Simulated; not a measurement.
# 3-layer 1T-CaBr2 (AA) in a perpendicular field

What dipole does a perpendicular field induce in the 3-layer 1T-CaBr2 (AA), and does the gap follow? A positive field points along +c.

Method: plane-wave DFT, PBE-D3(BJ), built-in PAW (set soft_1); PAW set soft_1.

## Step 1: Set-up

The cell holds 9 atoms: 6 Br and 3 Ca. Its edges and angles: a = 4.270 Å, b = 4.270 Å, c = 61.972 Å, α = 90.0°, β = 90.0°, γ = 120.0°. Regions: layer 1: 1T-CaBr2, 3 atoms (2 Br and 1 Ca); layer 2: 1T-CaBr2, 3 atoms (2 Br and 1 Ca); layer 3: 1T-CaBr2, 3 atoms (2 Br and 1 Ca). Vacuum lies along c.

## Step 2: Relaxation

The starting cell is a guess, so the in-plane lattice and the atoms are relaxed first, with the slab cut off from its images along the normal.

input.yaml

```yaml
crystal:
  lattice:
    - [4.27, 0.0, 0.0]
    - [-2.135, 3.6979284742, 0.0]
    - [0.0, 0.0, 61.9717751267]
  atoms:
    - { symbol: Br, position: [0.6666666667, 0.3333333333, 0.3751707927] }
    - { symbol: Ca, position: [0.0, 0.0, 0.3995683918] }
    - { symbol: Br, position: [0.3333333333, 0.6666666667, 0.4239659908] }
    - { symbol: Br, position: [0.6666666667, 0.3333333333, 0.475602401] }
    - { symbol: Ca, position: [0.0, 0.0, 0.5] }
    - { symbol: Br, position: [0.3333333333, 0.6666666667, 0.524397599] }
    - { symbol: Br, position: [0.6666666667, 0.3333333333, 0.5760340092] }
    - { symbol: Ca, position: [0.0, 0.0, 0.6004316082] }
    - { symbol: Br, position: [0.3333333333, 0.6666666667, 0.6248292073] }
  periodic: [true, true, false]
kpoints:
  mp_grid: { grid: [12, 12, 1] }
hamiltonian:
  xc: pbe
  dispersion: d3bj
  pseudopotentials: { kind: paw, paw: { folder: soft_1 } }
scf:
  occupations: { method: fermi_dirac, width: 0.05 }
  convergence: { dr2_threshold: 1.0e-09 }
relax:
  f_tol: 0.004
  max_steps: 90
  cell: {}
output:
  write_potential: true
  write_density: true
  volumetric_format: npy
```

Started as:

```bash
$ dft run input.yaml --threads 4 --pin off --max-ram 8192MiB --backend cpu --events-out ev --progress --plain --runs-dir out
```

Numbers of over 12 decimals in the logs are rounded to 6 here.

Log:

```text
Warning: relax.cell: scf.convergence.dr2_threshold = 1e-9 eV is looser than the 1.38715210558e-10 eV advised for a relaxation that steers and ends on the stress (1e-10 eV for each atom of the cell: 9, times the square of relax.cell.stress_2d_tol = 0.05 N/m over 25.5 Å (the atoms' height at the walk's start and 5 Å past either face), 1.963e-2 GPa, over a crystal's default 0.05). What an SCF threshold leaves in a stress goes as its square root, and in the free energy as the threshold itself, and one threshold admits the most on a small cell: [figures from the program's tests cut] Set scf.convergence.dr2_threshold to 1.38715210558e-10 eV or tighter. [rest of the remark cut]
Engine: dft, x86_64-unknown-linux-gnu
Pseudopotentials: kind: paw
Pseudopotential: Br, paw, valence charge 7, recommended cutoff 420 eV (normal), soft_1/Br.paw
Pseudopotential: Ca, paw, valence charge 10, recommended cutoff 420 eV (normal), soft_1/Ca.paw
Functional definition: PBE
  parameter kappa = 0.804
  parameter beta = 0.066725
  exchange = pbe_x(kappa = kappa, mu = beta*pi^2/3)
  correlation = pbe_c(beta = beta)
Crystal: 9 atoms, lattice volume = 978.544 Å³
Basis set: ecut = 420 eV, 19053 PW (Γ), exchange–correlation on 60×60×864 points (8 copies of the dense FFT grid, shifted against one another)
Bands: 45, of which v1, the nominal top of the filled ones, is band 36 counted from 1 (35 counted from 0)
Symmetry: 12 space group operations
Space group: P-3m1 (ITA 164), of the structure as read, at distance tolerance 9.9e-5 Å
k-points: 19 of 144
Non-local potential: Br, projectors of the file, l = 0: 2, l = 1: 2, l = 2: 2
Non-local potential: Ca, projectors of the file, l = 0: 3, l = 1: 2, l = 2: 2
PAW form: soft (Blöchl's): semilocal exchange-correlation on the pseudo side does not see the compensation charge
PAW one-centre angular grid: Br, 110 points (default); XC on 64 Gauss nodes
PAW one-centre angular grid: Ca, 110 points (default); XC on 64 Gauss nodes
Initial density: superposition of atomic densities (neutral atoms: chi_scale 0, normalization atom)
Initial wavefunctions: pseudopotential atomic-orbital guess
Functional: x = pbe(κ = 0.804, μ = 0.219515), c = pbe(β = 0.066725)
iter 1 solved again at ethr=2.80e-3 eV; its pass at ethr=3.10e-3 eV (dr2=2.01e0 eV) is discarded
SCF iter   1: F=—  HF=-22170.564922 eV  |F-HF|=—  |Δ(HF+E_count)|=         —  Δρ=1.05e-2  dr2=2.01e0  ethr=2.80e-3  ⟨swp⟩=1.1  Hψ=9431  notcnv=0
preconditioner: auto → Resta (q_TF=auto, 1.766 Å⁻¹)  ε∞=1.7  [insulator: Δε(μ)=4.849 eV  Ē_g=9.973 eV  σ=0.050 eV  W_gap=1.00  n_scr=88 (ndim 8)  ℏωp=8.2 eV  f_vac=0.688  D(μ)=0.00/eV (n_scr^D=0)  ε∞_Penn≈1.7  vacuum switching on, ρ_ref=7.2e-3 e/Å³]
SCF iter   2: F=—  HF=-22170.140866 eV  |F-HF|=—  |Δ(HF+E_count)|=   4.24e-1  Δρ=4.63e-3  dr2=2.47e-1  ethr=2.79e-3  ⟨swp⟩=2.2  Hψ=1375  notcnv=0
SCF iter   3: F=—  HF=-22170.197579 eV  |F-HF|=—  |Δ(HF+E_count)|=   5.67e-2  Δρ=1.46e-3  dr2=2.05e-2  ethr=3.43e-4  ⟨swp⟩=4.3  Hψ=1645  notcnv=0  defer=1
SCF iter   4: F=—  HF=-22170.215963 eV  |F-HF|=—  |Δ(HF+E_count)|=   1.84e-2  Δρ=2.00e-4  dr2=1.06e-3  ethr=2.85e-5  ⟨swp⟩=3.4  Hψ=1906  notcnv=0  defer=6
SCF iter   5: F=—  HF=-22170.216133 eV  |F-HF|=—  |Δ(HF+E_count)|=   1.71e-4  Δρ=8.58e-5  dr2=1.18e-4  ethr=1.48e-6  ⟨swp⟩=2.7  Hψ=1472  notcnv=0  defer=8
SCF iter   6: F=—  HF=-22170.216169 eV  |F-HF|=—  |Δ(HF+E_count)|=   3.55e-5  Δρ=2.53e-5  dr2=8.91e-6  ethr=1.64e-7  ⟨swp⟩=2.8  Hψ=1588  notcnv=0  defer=8
SCF iter   7: F=—  HF=-22170.216150 eV  |F-HF|=—  |Δ(HF+E_count)|=   1.86e-5  Δρ=8.47e-6  dr2=1.16e-6  ethr=1.24e-8  ⟨swp⟩=3.1  Hψ=1662  notcnv=0  defer=8
SCF iter   8: F=—  HF=-22170.215861 eV  |F-HF|=—  |Δ(HF+E_count)|=   2.89e-4  Δρ=2.52e-6  dr2=9.17e-8  ethr=1.61e-9  ⟨swp⟩=2.5  Hψ=1427  notcnv=0  defer=8
SCF iter   9: F=—  HF=-22170.215861 eV  |F-HF|=—  |Δ(HF+E_count)|=   1.04e-7  Δρ=5.26e-7  dr2=4.12e-9  ethr=1.27e-10  ⟨swp⟩=2.8  Hψ=1674  notcnv=0  defer=8
SCF iter  10: F=-22170.215861 eV  HF=-22170.215861 eV  |F-HF|=1.53e-10  |Δ(HF+E_count)|=   1.94e-9  Δρ=1.31e-7  dr2=1.35e-10  ethr=1.39e-12  ⟨swp⟩=10.7  Hψ=6328  notcnv=0
SCF 1 converged in 10 iterations: F = -22170.215861 eV  dr2 = 1.35e-10
  greatest PAW one-centre occupation: 0.995 electrons in one spin orbital (limit 2), on the Ca atom at site 7 (counted from 0), in its partial waves of l = 0
relax step   1: F+E_penalty+E_count = -22170.21586110 eV  Δ(F+E_penalty+E_count) = +0.000e0 eV  max|allowed force component| = 1.588e-1 eV/Å  Δτ_max = 0.0000 Å  P = -0.174 N/m  Ω = 978.544 Å³  fix = [c, alpha, beta]  reactions: c -0.000 N/m  (10 SCF iters, accepted)
Crystal: 9 atoms, lattice volume = 958.055 Å³
Basis set: ecut = 420 eV, 18597 PW (Γ), exchange–correlation on 60×60×864 points (8 copies of the dense FFT grid, shifted against one another)
Initial density: handed on by an earlier stage of this run
Initial wavefunctions: those handed on with the density
iter 1 solved again at ethr=8.97e-5 eV; its pass at ethr=3.10e-3 eV (dr2=6.46e-2 eV) is discarded
SCF iter   1: F=—  HF=-22170.225984 eV  |F-HF|=—  |Δ(HF+E_count)|=         —  Δρ=1.87e-3  dr2=5.29e-2  ethr=8.97e-5  ⟨swp⟩=3.0  Hψ=5799  notcnv=0
preconditioner: auto → Resta (q_TF=auto, 1.772 Å⁻¹)  ε∞=1.7  [insulator: Δε(μ)=4.522 eV  Ē_g=9.834 eV  σ=0.050 eV  W_gap=1.00  n_scr=88 (ndim 8)  ℏωp=8.3 eV  f_vac=0.693  D(μ)=0.00/eV (n_scr^D=0)  ε∞_Penn≈1.7  vacuum switching on, ρ_ref=7.0e-3 e/Å³]
SCF iter   2: F=—  HF=-22170.219531 eV  |F-HF|=—  |Δ(HF+E_count)|=   6.45e-3  Δρ=9.06e-4  dr2=6.42e-3  ethr=7.35e-5  ⟨swp⟩=2.9  Hψ=1403  notcnv=0
SCF iter   3: F=—  HF=-22170.220599 eV  |F-HF|=—  |Δ(HF+E_count)|=   1.07e-3  Δρ=3.73e-4  dr2=1.44e-3  ethr=8.92e-6  ⟨swp⟩=3.1  Hψ=1650  notcnv=0  defer=1
SCF iter   4: F=—  HF=-22170.221018 eV  |F-HF|=—  |Δ(HF+E_count)|=   4.18e-4  Δρ=5.91e-5  dr2=4.89e-5  ethr=2.00e-6  ⟨swp⟩=2.1  Hψ=1254  notcnv=0  defer=2
SCF iter   5: F=—  HF=-22170.220995 eV  |F-HF|=—  |Δ(HF+E_count)|=   2.22e-5  Δρ=2.61e-5  dr2=9.72e-6  ethr=6.79e-8  ⟨swp⟩=3.2  Hψ=1792  notcnv=0  defer=3
SCF iter   6: F=—  HF=-22170.221004 eV  |F-HF|=—  |Δ(HF+E_count)|=   8.78e-6  Δρ=9.78e-6  dr2=1.25e-6  ethr=1.35e-8  ⟨swp⟩=2.1  Hψ=1338  notcnv=0  defer=3
SCF iter   7: F=—  HF=-22170.220710 eV  |F-HF|=—  |Δ(HF+E_count)|=   2.95e-4  Δρ=2.36e-6  dr2=6.59e-8  ethr=1.74e-9  ⟨swp⟩=3.2  Hψ=1705  notcnv=0  defer=3
SCF iter   8: F=—  HF=-22170.220710 eV  |F-HF|=—  |Δ(HF+E_count)|=   5.94e-8  Δρ=8.54e-7  dr2=1.68e-8  ethr=9.15e-11  ⟨swp⟩=2.4  Hψ=1612  notcnv=0  defer=3
[...]
SCF iter   8: F=-22170.244140 eV  HF=-22170.244140 eV  |F-HF|=1.38e-10  |Δ(HF+E_count)|=   1.85e-8  Δρ=1.80e-7  dr2=7.67e-10  ethr=1.39e-12  ⟨swp⟩=11.0  Hψ=6660  notcnv=0
SCF 3 converged in 8 iterations: F = -22170.244140 eV  dr2 = 7.67e-10
  greatest PAW one-centre occupation: 0.995 electrons in one spin orbital (limit 2), on the Ca atom at site 4 (counted from 0), in its partial waves of l = 0
relax step   3: F+E_penalty+E_count = -22170.24414006 eV  Δ(F+E_penalty+E_count) = -2.343e-2 eV  max|allowed force component| = 1.068e-2 eV/Å  Δτ_max = 0.1339 Å  P = -0.503 N/m  Ω = 963.470 Å³  energy of the carried Pulay correction = +1.149e-4 eV  fix = [c, alpha, beta]  reactions: c -0.000 N/m  (8 SCF iters, accepted)
[...]
relax step   4: F+E_penalty+E_count = -22170.24550698 eV  Δ(F+E_penalty+E_count) = -1.367e-3 eV  max|allowed force component| = 8.486e-3 eV/Å  Δτ_max = 0.0131 Å  P = -0.355 N/m  Ω = 960.030 Å³  energy of the carried Pulay correction = +1.413e-4 eV  fix = [c, alpha, beta]  reactions: c -0.000 N/m  (7 SCF iters, accepted)
[...]
relax step   5: F+E_penalty+E_count = -22170.24672831 eV  Δ(F+E_penalty+E_count) = -1.221e-3 eV  max|allowed force component| = 1.330e-3 eV/Å  Δτ_max = 0.0130 Å  P = -0.032 N/m  Ω = 953.688 Å³  energy of the carried Pulay correction = +1.904e-4 eV  fix = [c, alpha, beta]  reactions: c -0.000 N/m  (7 SCF iters, accepted)
[...]
relax step   6: F+E_penalty+E_count = -22170.24678730 eV  Δ(F+E_penalty+E_count) = -5.899e-5 eV  max|allowed force component| = 1.310e-3 eV/Å  Δτ_max = 0.0094 Å  P = +0.007 N/m  Ω = 952.608 Å³  energy of the carried Pulay correction = +1.987e-4 eV  fix = [c, alpha, beta]  reactions: c +0.000 N/m  (6 SCF iters, accepted)
[...]
relax step   7: F+E_penalty+E_count = -22170.24679585 eV  Δ(F+E_penalty+E_count) = -8.550e-6 eV  max|allowed force component| = 7.463e-4 eV/Å  Δτ_max = 0.0048 Å  P = +0.005 N/m  Ω = 952.442 Å³  energy of the carried Pulay correction = +2.000e-4 eV  fix = [c, alpha, beta]  reactions: c +0.000 N/m  (6 SCF iters, accepted)
Initial wavefunctions: pseudopotential atomic-orbital guess (no wavefunctions were taken with the density)
iter 1 solved again at ethr=1.54e-6 eV; its pass at ethr=3.10e-3 eV (dr2=1.11e-3 eV) is discarded
SCF iter   1: F=—  HF=-22170.246894 eV  |F-HF|=—  |Δ(HF+E_count)|=         —  Δρ=7.61e-6  dr2=7.48e-8  ethr=1.54e-6  ⟨swp⟩=6.6  Hψ=11421  notcnv=0
eigensolver tolerance schedule: the retry pair's looser diagonalisation over-reported the residual by 14810.71 of it (diagonalisation noise at an unbounded share of the residual, at the tolerance the schedule requests for it); recorded, not acted on — ethr = c·dr2/N_el stays at c = 1.0e-1
preconditioner: auto → Resta (q_TF=auto, 1.774 Å⁻¹)  ε∞=1.7  [insulator: Δε(μ)=4.604 eV  Ē_g=9.835 eV  σ=0.050 eV  W_gap=1.00  n_scr=88 (ndim 8)  ℏωp=8.3 eV  f_vac=0.689  D(μ)=0.00/eV (n_scr^D=0)  ε∞_Penn≈1.7  vacuum switching on, ρ_ref=7.0e-3 e/Å³]
SCF iter   2: F=—  HF=-22170.246597 eV  |F-HF|=—  |Δ(HF+E_count)|=   2.96e-4  Δρ=3.89e-6  dr2=2.31e-8  ethr=1.04e-10  ⟨swp⟩=5.1  Hψ=3219  notcnv=0
SCF iter   3: F=—  HF=-22170.246597 eV  |F-HF|=—  |Δ(HF+E_count)|=   7.61e-8  Δρ=1.58e-6  dr2=2.98e-9  ethr=3.21e-11  ⟨swp⟩=2.0  Hψ=1517  notcnv=0
SCF iter   4: F=-22170.246597 eV  HF=-22170.246597 eV  |F-HF|=4.69e-10  |Δ(HF+E_count)|=   1.97e-8  Δρ=2.23e-7  dr2=3.04e-10  ethr=1.39e-12  ⟨swp⟩=18.8  Hψ=7468  notcnv=0
SCF 8 converged in 4 iterations: F = -22170.246597 eV  dr2 = 3.04e-10
relax step   8: F+E_penalty+E_count = -22170.24659730 eV  Δ(F+E_penalty+E_count) = +1.986e-4 eV  max|allowed force component| = 7.637e-4 eV/Å  Δτ_max = 0.0000 Å  P = +0.005 N/m  Ω = 952.442 Å³  fix = [c, alpha, beta]  reactions: c +0.000 N/m  stress off target by 5.17e-3 N/m on what of the cell is left free  SCF on the basis re-selected at this cell (its energy is not comparable with the rows above)  (4 SCF iters)
basis re-selected at this cell: Δ(F+E_penalty+E_count) = +1.986e-4 eV, ΔP = +0.000 N/m vs the last step (what re-selecting the basis moved, of the pressure what is left beyond the Pulay correction that the steps carried, after the strain that the cell walked since its last selection, with what the two solves' SCF thresholds leave and, on support functions, any second-order correction that the steps lacked; it is no m [...]
WARN: The output density's exchange-correlation potential varies sharply where the density is thin. Do not read a vacuum level from v_tot or v_xc, or from such a field of the output density. On a cell that repeats whose density bears no net charge and no dipole along the vacuum's axis use v_es (v_loc + v_h of the components); under efield.dipole_correction with no amplitude use v_es + v_field, which holds any externa [...]
SCF converged after 4 iterations
Free energy (F): -22170.246597 eV
Harris-Foulkes:  -22170.246597 eV  (|F-HF|=4.69e-10)
Internal energy: -22170.246597 eV  (E = F + TS)
E sigma→0 (E₀):  -22170.246597 eV
Fermi energy:    -5.022547 eV
--- Per-component energies (eV) ---
  E_band       = -1316.506520
  E_kinetic    = 1555.516017
  E_local      = -291184.939374  (includes V_loc(G=0)·N_el)
  E_nonlocal   = 578.776595
  E_hartree    = 144558.022571
  E_xc         = -1569.490217
  E_vxc        = -1134.960959  (∫ρ·V_xc dr)
  E_paw        = -16477.493125  (= ΣΔE_a)
  E_vpaw       = -246.943653  (= ΣTr[D̂ρ^β])
  E_aug_tail   = -0.000024  (compensation charges beyond the density's cutoff)
  E_ewald      = 140371.338693
  E_disp       = -1.977732  (pairwise vdW)
  E_smearing   = -0.000000  (= −TS)
  E_closure    = 0.000000  (closes the sum)
  Σ components = -22170.246597   (vs F -22170.246597, Δ=0.00e0)
--- Forces (eV/Å), atoms counted from 1 ---
  atom   1  Br     0.00000000     0.00000000     0.00031814
  atom   2  Ca     0.00000000    -0.00000000    -0.00076374
  atom   3  Br     0.00000000    -0.00000000     0.00018136
  atom   4  Br     0.00000000     0.00000000    -0.00068931
  atom   5  Ca     0.00000000     0.00000000     0.00000000
  atom   6  Br     0.00000000    -0.00000000     0.00068931
  atom   7  Br     0.00000000     0.00000000    -0.00018136
  atom   8  Ca    -0.00000000     0.00000000     0.00076374
  atom   9  Br     0.00000000    -0.00000000    -0.00031814
  max |Σ_I F_I| component: 6.90e-18 eV/Å
--- 2D stress c σ (N/m, compression-positive) ---
        0.005167      -0.000000       0.000000
        0.000000       0.005167       0.000000
        0.000000       0.000000       0.000000
  P = ½ c Tr σ = 0.0052 N/m
--- Band table (eV; the first three rows and the last of 19) ---
  k-point 0: bands = [... 32 lower, -7.6022, -7.5656, -7.5656, -7.3434, -2.4153, -2.1584, -1.9461, -1.8793, ... 5 higher]
  k-point 1: bands = [... 32 lower, -7.6397, -7.5983, -7.5895, -7.3366, -2.2097, -2.0339, -1.9559, -1.8949, ... 5 higher]
  k-point 2: bands = [... 32 lower, -7.7389, -7.6882, -7.5647, -7.3909, -2.1990, -2.1373, -2.0785, -1.5976, ... 5 higher]
  k-point 18: bands = [... 32 lower, -8.1114, -8.1114, -7.9609, -7.9609, -1.6735, -1.5482, -1.4367, -1.4069, ... 5 higher]
--- Relaxed structure (7 steps of the walk, 7 accepted, 1 SCFs on fresh bases) ---
  F+E_penalty+E_count = -22170.24659730 eV   max|allowed force component| = 7.637e-4 eV/Å   (the final SCF, on the basis selected at the relaxed cell)
  cell:  # Å, volume = 952.4417 Å³
    - [4.212665, 0, 0]
    - [-2.106333, 3.648275, 0]
    - [0, 0, 61.9717751267]
  atoms:
    - { symbol: Br, position: [0.666667, 0.333333, 0.373573] }
    - { symbol: Ca, position: [-9.530252350910428e-19, 0, 0.399056] }
    - { symbol: Br, position: [0.333333, 0.666667, 0.424420] }
    - { symbol: Br, position: [0.666667, 0.333333, 0.474669] }
    - { symbol: Ca, position: [0, 0, 0.5] }
    - { symbol: Br, position: [0.333333, 0.666667, 0.525331] }
    - { symbol: Br, position: [0.666667, 0.333333, 0.575580] }
    - { symbol: Ca, position: [9.530252350910424e-19, 0, 0.600944] }
    - { symbol: Br, position: [0.333333, 0.666667, 0.626427] }
```

The job ended after 93 s (4 threads of Intel Xeon Platinum 8488C (Sapphire Rapids), shared host; peak memory 1.9 GiB).

Relaxation path:

| step | energy less that of the first step (eV) | largest force component (eV/Å) | volume (Å³) |
| --- | --- | --- | --- |
| 1 | 0.0000 | 0.1588 | 978.54 |
| 2 | -0.0048 | 0.2105 | 958.05 |
| 3 | -0.0283 | 0.0107 | 963.47 |
| 4 | -0.0296 | 0.0085 | 960.03 |
| 5 | -0.0309 | 0.0013 | 953.69 |
| 6 | -0.0309 | 0.0013 | 952.61 |
| 7 | -0.0309 | 0.0007 | 952.44 |
| 8* | -0.0307 | 0.0008 | 952.44 |

Relaxation steps marked * repeat the geometry before them on a plane-wave basis chosen anew for their cell, so energy and pressure can jump there.

The run keeps the 12 symmetry operations that it works with, so distortions that break them were not tested.

```
cell as run  before  after  change
      a (Å)   4.270  4.213  -1.3 %
      b (Å)   4.270  4.213  -1.3 %
```

The atoms that moved most (Å, along periodic axes as changes of fractional coordinates times the final cell, across vacuum about the mean position):

```
atom     dx     dy      dz  length
 Br9  0.000  0.000   0.099   0.099
 Br1  0.000  0.000  -0.099   0.099
 Br4  0.000  0.000  -0.058   0.058
 Br6  0.000  0.000   0.058   0.058
 Ca2  0.000  0.000  -0.032   0.032
 Ca8  0.000  0.000   0.032   0.032
 Br7  0.000  0.000  -0.028   0.028
 Br3  0.000  0.000   0.028   0.028
```

Numbers from this step:

| Item | Value |
| --- | --- |
| gap on the k-mesh | 4.604 eV |

The lattice constant a goes from 4.270 to 4.213 Å.

(Part 1 of 2 ends here.)

[Logs are printed without paths, hosts, clocks, repeated set-up lines and the standing remarks that a program may print on its own settings, such as how far it seeks lower states.]

[Hosts, paths, dates, database ids (printed as entryN), source tags and the programs' standing remarks are cut or masked in the printed files.]

[Maps of the electrostatic potential energy from the program leave out the sawtooth potential of an applied field or a dipole correction, so their vacuum need not be flat; planar profiles and work functions include it.]
